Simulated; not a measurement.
Records of electronic-structure calculations.

```json
{"subject": "TlSbS3 (model cell, started as cubic perovskite with Sb in the octahedra): phonons and vibrational spectra", "lattice_ang": [[4.956, -0.0, -0.0], [-0.0, 4.956, 0.0], [-0.0, 0.0, 4.956]], "atoms": [["Tl", 1.0, 1.0, 1.0], ["Sb", 0.5, 0.5, 0.5], ["S", 0.5, 0.5, 0.0], ["S", 0.5, 0.0, 0.5], ["S", 0.0, 0.5, 0.5]], "method": "DFT LDA, scalar-relativistic, plane waves, PAW; PAW set soft_1", "program": "unnamed code", "settings_of_one_run": "cutoff 420 eV, 8×8×8 k-mesh, 2×2×2 q-mesh, Methfessel-Paxton occupations, smearing width 0.2 eV, PAW set soft 1", "cost": "5 runs, 5.5 min in all on 4 threads of Arm Neoverse V1, shared host (the runs of this entry)", "notes": "The structure was built from a prototype and need not be the compound’s stable phase. The program’s warnings: vibrations at or below zero. With no gap, or one that is small against the smearing, the frequencies hang on the k mesh and the smearing, most of all near Kohn anomalies. Spin-orbit coupling is left out, which can matter for the heavy elements here. The PAW files were made for PBE and serve the other functionals too. The starting cell was built on a prototype and not taken from a measurement, so the phase need not exist. These are harmonic frequencies at zero temperature: anharmonic shifts, linewidths and thermal expansion are left out.", "results": {"space_group_after_relaxation_within_0p01_a": "Pm-3m", "volume_per_atom": "24.3 Å³", "electronic_character": "no gap on this mesh", "highest_optical_mode_at_the_zone_centre_no_lo_to_term": "252 cm⁻¹", "lowest_optical_zone_centre_mode": "-123 cm⁻¹", "lowest_mode_on_the_q_mesh_acoustic_modes_at_gamma_apart": "-143 cm⁻¹", "highest_frequency_on_the_path_or_at_a_solved_wavevector": "352 cm⁻¹", "imaginary_modes_on_the_2x2x2_q_mesh": "yes"}}
```

[Logs are printed without paths, hosts, clocks, repeated set-up lines and the standing remarks that a program may print on its own settings, such as how far it seeks lower states.]

[Hosts, paths, dates, database ids (printed as entryN), source tags and the programs' standing remarks are cut or masked in the printed files.]
